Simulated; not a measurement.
# Si2MoAs4 (MoSi2N4-type monolayer): the gap up the ladder of methods, part 2 of 2

What gap does each level of theory give for Si2MoAs4 (MoSi2N4-type monolayer), and in what time?

Density functionals, hybrids and G0W0, plane waves, PAW. Known limits of the many-body steps: finite bands, screening cutoff and k mesh; no spin-orbit coupling in G0W0; screening cutoff under 40 eV in some runs; crude mesh.

So far. Step 5 (HSE06 on the 6×6×1 mesh): Over mesh and listed points the gap is 0.847 eV, direct, at k = (0.333, 0.333, 0.000). HSE06 against PBE: 0.847 − 0.593 = +0.254 eV, with the same mesh, files and cutoff, and both edges at the same k points. The program's warnings for this run: metallic iterate. Step 6 (PBE0 on the 6×6×1 mesh): Over mesh and listed points the gap is 1.429 eV, direct, at k = (0.333, 0.333, 0.000).

In doubt: masses and optical values from hybrid runs of this build are listed as unsure (step 8), which bears on the screening that GW takes from such a start.

## Step 7: G0W0@PBE, 6×6×1 mesh, 580 empty bands, screening to 65 eV, PAW set soft_1 files

G0W0 replaces the xc potential by a self-energy built once from the orbitals of the start. Levels are corrected in the window of bands that the input names, at points of the mesh.

This step: G0W0 on PBE, plane waves, PAW; PAW set soft_1.

Input file input.yaml:

```yaml
crystal:
  lattice:
    - [3.620359107, 0.0, 0.0]
    - [-1.8101795535, 3.1353229575, 0.0]
    - [0.0, 0.0, 43.0]
  atoms:
    - { symbol: Mo, position: [0.0, 0.0, 0.5] }
    - { symbol: As, position: [0.3333333333, 0.6666666667, 0.5347391276] }
    - { symbol: As, position: [0.3333333333, 0.6666666667, 0.4652608724] }
    - { symbol: Si, position: [0.3333333333, 0.6666666667, 0.5894971082] }
    - { symbol: Si, position: [0.3333333333, 0.6666666667, 0.4105028918] }
    - { symbol: As, position: [0.6666666667, 0.3333333333, 0.615340177] }
    - { symbol: As, position: [0.6666666667, 0.3333333333, 0.384659823] }
  periodic: [true, true, false]
kpoints:
  mp_grid: { grid: [6, 6, 1] }
hamiltonian:
  xc: pbe
  pseudopotentials: { kind: paw, paw: { folder: soft_1 } }
scf:
  occupations: { method: fixed }
  convergence: { dr2_threshold: 1.0e-10 }
gw:
  n_empty_bands: 580
  ecut_chi: 65.0
  qp_bands: [v2, c2]
  qp_kpoints: band_edges
  screening: { model: contour_deformation }
```

Started as:

```console
dft run input.yaml --threads 4 --pin off --max-ram 17510MiB --backend cpu --events-out ev --progress --plain --runs-dir out
```

Numbers of over 12 decimals in the logs are rounded to 6 here.

Log:

```text
[...]
Crystal: 7 atoms, lattice volume = 488.093 Å³
Basis set: ecut = 420 eV, 9407 PW (Γ)
Bands: 50, of which v1, the nominal top of the filled ones, is band 41 counted from 1 (40 counted from 0)
Symmetry: 12 space group operations
[...]
k-points: 7 of 36 (time reversal used)
[...]
5    43     -3.4055   -14.2583    -4.1111   -18.8554  0.6651    -2.8596    -2.9195  root ?
     6    40     -6.5750   -15.2506     1.7276   -13.2132  0.6859    -6.8986    -6.8848  root
     6    41     -4.8364   -18.6817     0.1618   -18.7711  0.6774    -4.5892    -4.5852  root
     6    42     -4.2431   -15.6855    -2.9763   -19.3420  0.6690    -3.6916    -3.5628  root ?
     6    43     -3.8261   -12.7345    -3.7322   -16.9189  0.6899    -3.3295    -3.3739  root ?
[key lines of the parts left out:]
SCF converged after 12 iterations
Free energy (F): -25652.940958 eV
Fermi energy:    -4.836442 eV
```

The job ended after 18 min (4 threads of Arm Neoverse V1, shared host; peak memory 7.8 GiB; 69 min of CPU time).

Numbers from this step:

| Quantity | Value |
| --- | --- |
| bands summed | 621 |
| plane waves in the screening matrix | 615 |
| G0W0 gap over the corrected points | 1.022 eV |
| k of the valence top | 0.3333, 0.3333, 0 |
| k of the conduction bottom | 0.3333, 0.3333, 0 |
| starting gap on the mesh | 0.5934 eV |
| Z at the valence top | 0.6774 |
| Z at the conduction bottom | 0.6690 |
| least direct G0W0 gap over the corrected points | 1.022 eV |

Over 6 of 7 irreducible mesh points the G0W0 gap is 1.022 eV, direct, at k = (0.333, 0.333, 0.000). The PBE gap of this run on the mesh is 0.593 eV. The two states that bound the G0W0 gap lie that far apart at the start, so the correction of the gap is 1.022 − 0.593 = +0.429 eV. The program marks 8 of the 24 corrected levels as in doubt (energies apart, Σc rises), among them the conduction bottom.

## Step 8: G0W0@HSE06, 6×6×1 mesh, 269 empty bands, screening to 39 eV, PAW set soft_1 files

This step: G0W0 on HSE06, plane waves, PAW; PAW set soft_1.

input.yaml, as its differences from that of step 7:

```diff
@@ -17,3 +17,3 @@
 hamiltonian:
-  xc: pbe
+  xc: hse06
   pseudopotentials: { kind: paw, paw: { folder: soft_1 } }
@@ -21,6 +21,5 @@
   occupations: { method: fixed }
-  convergence: { dr2_threshold: 1.0e-10 }
 gw:
-  n_empty_bands: 580
-  ecut_chi: 65.0
+  n_empty_bands: 269
+  ecut_chi: 39.0
   qp_bands: [v2, c2]
```

Log:

```text
[...]
Crystal: 7 atoms, lattice volume = 488.093 Å³
Basis set: ecut = 420 eV, 9407 PW (Γ)
Bands: 50, of which v1, the nominal top of the filled ones, is band 41 counted from 1 (40 counted from 0)
Symmetry: 12 space group operations
[...]
k-points: 7 of 36 (time reversal used)
[...]
5    42     -3.8198   -14.0031    -3.0866   -17.7154  0.7222    -3.1446    -3.1941  root ?
     5    43     -3.2126   -13.9512    -3.6767   -18.2246  0.7102    -2.5748    -2.6158  root ?
     6    40     -7.1777   -15.2391     1.8050   -13.6308  0.7286    -6.9831    -6.9810  root
     6    41     -5.1429   -18.5511     0.4238   -18.7419  0.7210    -4.5399    -4.5283  root
     6    42     -4.2956   -15.5315    -2.4870   -18.9708  0.7145    -3.5105    -3.3433  root ?
     6    43     -3.6370   -12.4499    -3.3958   -16.4085  0.7317    -3.0406    -3.0742  root
[key lines of the parts left out:]
Free energy (F): -25660.540228 eV
Fermi energy:    -5.142866 eV
```

It took 13 min on 4 threads; peak memory 12 GiB.

Numbers from this step:

| Item | Value |
| --- | --- |
| bands summed | 310 |
| plane waves in the screening matrix | 253 |
| G0W0 gap over the corrected points | 1.185 eV |
| k of the valence top | 0.3333, 0.3333, 0 |
| k of the conduction bottom | 0.3333, 0.3333, 0 |
| starting gap on the mesh | 0.8472 eV |
| Z at the valence top | 0.7210 |
| Z at the conduction bottom | 0.7145 |
| least direct G0W0 gap over the corrected points | 1.185 eV |

Over 6 of 7 irreducible mesh points the G0W0 gap is 1.185 eV, direct, at k = (0.333, 0.333, 0.000). The HSE06 gap of this run on the mesh is 0.847 eV. The two states that bound the G0W0 gap lie that far apart at the start, so the correction of the gap is 1.185 − 0.847 = +0.338 eV. G0W0@HSE06 against G0W0@PBE with 310 bands (a further run, in the table below): 1.185 − 0.955 = +0.230 eV, with the same mesh, files and cutoffs, and both edges at the same k points. The program doubts an edge level of G0W0@HSE06 with 310 bands (6×6×1, soft_1 PAW). The program's warnings for this run: metallic iterate. The program marks 4 of the 24 corrected levels as in doubt (Σc rises, energies apart), among them the conduction bottom.

## Step 9: Gap and time by level

Each gap is the least one over the points named; times are wall times on shared hosts, not benchmarks. A G0W0 time includes the run's own self-consistent start. Runs with listed points see these and the mesh alone, so an edge that moves elsewhere is missed. Rows marked * are further runs, not shown as steps, whose inputs differ from the G0W0 step on the same start in the columns given; solver thresholds can differ too. Rows marked ? have an edge level that the program doubts.

```
      level   mesh       files, cutoff  bands summed, screening                            points  gap (eV)            valence top      conduction bottom  least direct gap (eV)     time
        PBE  6×6×1  soft_1 PAW, 420 eV                        -                     mesh and path     0.593  (0.333, 0.333, 0.000)  (0.333, 0.333, 0.000)                  0.593     17 s
    PBE+SOC  9×9×1  soft_1 PAW, 420 eV                        -                     mesh and path     0.499  (0.333, 0.333, 0.000)  (0.333, 0.333, 0.000)                  0.499  3.1 min
     r2SCAN  9×9×1  soft_1 PAW, 500 eV                        -            mesh and listed points     0.665  (0.333, 0.333, 0.000)  (0.333, 0.333, 0.000)                  0.665     27 s
      HSE06  6×6×1  soft_1 PAW, 420 eV                        -            mesh and listed points     0.847  (0.333, 0.333, 0.000)  (0.333, 0.333, 0.000)                  0.847  3.2 min
       PBE0  6×6×1  soft_1 PAW, 420 eV                        -            mesh and listed points     1.429  (0.333, 0.333, 0.000)  (0.333, 0.333, 0.000)                  1.429  3.1 min
  G0W0@PBE*  6×6×1  soft_1 PAW, 420 eV             136, 19.5 eV    5 of 7 irreducible mesh points     0.919  (0.333, 0.333, 0.000)  (0.333, 0.333, 0.000)                  0.919     73 s
  G0W0@PBE*  6×6×1  soft_1 PAW, 420 eV               310, 39 eV    6 of 7 irreducible mesh points     0.955  (0.333, 0.333, 0.000)  (0.333, 0.333, 0.000)                  0.955  3.8 min
  G0W0@PBE?  6×6×1  soft_1 PAW, 420 eV               621, 65 eV    6 of 7 irreducible mesh points     1.022  (0.333, 0.333, 0.000)  (0.333, 0.333, 0.000)                  1.022   18 min
  G0W0@PBE*  9×9×1  soft_1 PAW, 420 eV               310, 39 eV  11 of 12 irreducible mesh points     0.940  (0.333, 0.333, 0.000)  (0.333, 0.333, 0.000)                  0.940   13 min
 G0W0@PBE*?  3×3×1  soft_1 PAW, 420 eV               310, 39 eV     all 3 irreducible mesh points     0.528  (0.333, 0.333, 0.000)  (0.333, 0.333, 0.000)                  0.528     54 s
G0W0@HSE06?  6×6×1  soft_1 PAW, 420 eV               310, 39 eV    6 of 7 irreducible mesh points     1.185  (0.333, 0.333, 0.000)  (0.333, 0.333, 0.000)                  1.185   13 min
```

## Step 10: Results

```
PBE, over mesh and path                                          : 0.593 eV
PBE+SOC, over mesh and path                                      : 0.499 eV
r2SCAN, over mesh and listed points                              : 0.665 eV
HSE06, over mesh and listed points                               : 0.847 eV
PBE0, over mesh and listed points                                : 1.429 eV
G0W0@PBE (621 bands, 6×6×1), over 6 of 7 irreducible mesh points : 1.022 eV
G0W0@HSE06, over 6 of 7 irreducible mesh points                  : 1.185 eV
known limits                                                     : finite bands, screening cutoff and k mesh; no spin-orbit coupling in G0W0; screening cutoff under 40 eV in some runs; crude mesh
```

In words: The rows run from 0.499 eV (PBE+SOC) to 1.429 eV (PBE0). They differ in mesh, plane-wave cutoff, bands and screening cutoff of G0W0 and the points over which the gap was sought as well as in level, so only pairs that share these are like for like. HSE06 against PBE: 0.847 − 0.593 = +0.254 eV, with the same mesh, files and cutoff, and both edges at the same k points. PBE0 against HSE06: 1.429 − 0.847 = +0.582 eV, with the same mesh, files and cutoff, and both edges at the same k points. G0W0@HSE06 against G0W0@PBE with 310 bands: 1.185 − 0.955 = +0.230 eV, with the same mesh, files and cutoffs, and both edges at the same k points. The program doubts an edge level of G0W0@HSE06 with 310 bands (6×6×1, soft_1 PAW). G0W0@PBE (621 bands, 6×6×1) moves the gap of its own start on the mesh by 1.022 − 0.593 = +0.429 eV, between the same two levels. Both edges that PBE shows over mesh and path lie at k points where levels were corrected. Levels at other points were not corrected, so a lower G0W0 gap elsewhere in the zone is not ruled out. G0W0@HSE06 moves the gap of its own start on the mesh by 1.185 − 0.847 = +0.338 eV, between the same two levels. Both edges that HSE06 shows over mesh and listed points lie at k points where levels were corrected. Levels at other points were not corrected, so a lower G0W0 gap elsewhere in the zone is not ruled out. What spin-orbit coupling does to the G0W0 levels was not computed, so no sum with the G0W0 gap is formed. For G0W0@PBE: from 136 bands and 19.5 eV to 621 bands and 65 eV the gap moves by 1.022 − 0.919 = +0.103 eV (rung by rung 0.919, 0.955, 1.022 eV); bands and screening cutoff rise together, so their parts are not told apart. An edge row is in doubt in the run with 621 bands, so no limit is drawn and it is not known. The other G0W0 rows are shown at one basis each (310 bands), so their distance from the limit is not known here. With the 9×9×1 mesh in place of the 6×6×1 mesh and all else as in the G0W0@PBE row with 310 bands, the gap differs by 0.940 − 0.955 = −0.015 eV, and that of the start by 0.598 − 0.593 = +0.005 eV. With the 3×3×1 mesh in place of the 6×6×1 mesh and all else as in the G0W0@PBE row with 310 bands, the gap differs by 0.528 − 0.955 = −0.427 eV, and that of the start by 0.542 − 0.593 = −0.051 eV. The program doubts an edge level of G0W0@PBE with 310 bands (3×3×1, soft_1 PAW). For G0W0@PBE (621 bands, 6×6×1): the program marks 8 of the 24 corrected levels as in doubt (energies apart, Σc rises), among them the conduction bottom. For G0W0@HSE06: the program's warnings for this run: metallic iterate. The program marks 4 of the 24 corrected levels as in doubt (Σc rises, energies apart), among them the conduction bottom. The G0W0 runs are scalar-relativistic. G0W0 is shown with one set of atomic data (soft_1 PAW), so the error from the files is not known here. A screening cutoff under 40 eV is crude: G0W0@HSE06 with 310 bands at 39 eV, G0W0@PBE with 136 bands at 19.5 eV and G0W0@PBE with 310 bands at 39 eV. The 3×3×1 mesh is crude for this cell: the images of its supercell lie only 11 Å apart.

[Paths, hosts, dates, memory and timing lines, banners, echoed tables and standing remarks are left out of the program output.]

[Logs are printed without paths, hosts, clocks, repeated set-up lines and the standing remarks that a program may print on its own settings, such as how far it seeks lower states.]

[Runs of the session that timed out or met a known fault of the program may be left out.]

[Cells called generated may have been cut or substituted from an entry of the Crystallography Open Database or the Materials Project.]

[Hosts, paths, dates, database ids (printed as entryN), source tags and the programs' standing remarks are cut or masked in the printed files.]
